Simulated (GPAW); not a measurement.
# carbon nanotube (5, 5); a Mn atom over a ring: current against bias, fitted and tested on a withheld row

System: carbon nanotube (5, 5); a Mn atom over a ring, 240 C and 1 Mn in the cell. Cell as run: a = 14.780, b = 14.780, c = 29.514 Å, angles 90.0, 90.0, 90.0°, 241 atoms. From the study “A carbon nanotube (5, 5); a Mn atom over a ring: transmission at several levels”.

Method: GPAW LCAO, PAW setups; Landauer transmission from Green's functions with principal layers (ASE), zero bias; GPAW LCAO, PAW setups; Landauer transmission from Green's functions with principal layers (ASE), zero bias (GPAW 26.7.0). Settings shared by all rows: szp(dzp) basis, PBE, grid spacing 0.18 Å, smearing width 0.1 eV, energies (-2, 2, 0.05) eV, broadening 0.0001 eV, 1×1×3 SCF mesh, 15 k-points along the leads, period 7.37854 Å, temperature 77 K, collinear spin, repeats 2, starting moments on C and Mn, summing to 7 μB. The geometry was built from estimated bond lengths and not relaxed, so the numbers describe this model structure. The currents use the zero-bias T(E) throughout, which holds only while the bias is small against the distance to the nearest feature. One magnetic start was tried; another order may lie lower.

Current through one cell, from the zero-bias transmission. not self-consistent under bias; the bias window is split evenly.

The table, with one value held back:

| bias (V) | current (μA) |
| --- | --- |
| 0.1 | 11.6 |
| 0.2 | 23.2 |
| 0.5 | 62.7 |
| 1 | ? |
| 1.5 | 206.3 |
| 2 | 270.7 |

Q: What current should the row at bias = 1 V hold? Fit a suitable law to the other rows.

**Law.** With a transmission fixed at zero bias and a window split evenly, the current is odd in the bias: the first term is the conductance and the next ones follow the change of the transmission across the window. In symbols, I = c1 V + c3 V³ + c5 V⁵, with current in μA.

**Fit.** Least squares on 5 rows gives c1 = 121.2, c3 = 12.077 and c5 = -2.1352.

| bias (V) | computed | fit | computed − fit |
| --- | --- | --- | --- |
| 0.1 | 11.6 | 12.13 | -0.53 |
| 0.2 | 23.2 | 24.34 | -1.14 |
| 0.5 | 62.7 | 62.04 | 0.66 |
| 1.5 | 206.3 | 206.35 | -0.05 |
| 2 | 270.7 | 270.69 | 0.01 |

In this fit the linear term is a conductance of 1.56 G₀ (G₀ = 77.48 μS).

**Prediction.** At bias = 1 V the law predicts 131.14 μA. The computed value is 135.8 μA, 4.66 above the prediction (3.6 % of it). The row lies between fitted rows, so this is an interpolation. The miss is 7.4 times the rms residual of the fit, 0.63.

So the prediction fails: the law follows the fitted rows but not this one.

The run (GPAW, transmission, PBE, LCAO, spin-polarised, MnC240, 241 atoms, k-mesh 1×1×3, basis szp(dzp), transverse mesh 1×1) took 2.7 h on 1 thread of Arm Neoverse V1, shared host.

[Hosts, paths, dates, database ids (printed as entryN), source tags and the programs' standing remarks are cut or masked in the printed files.]
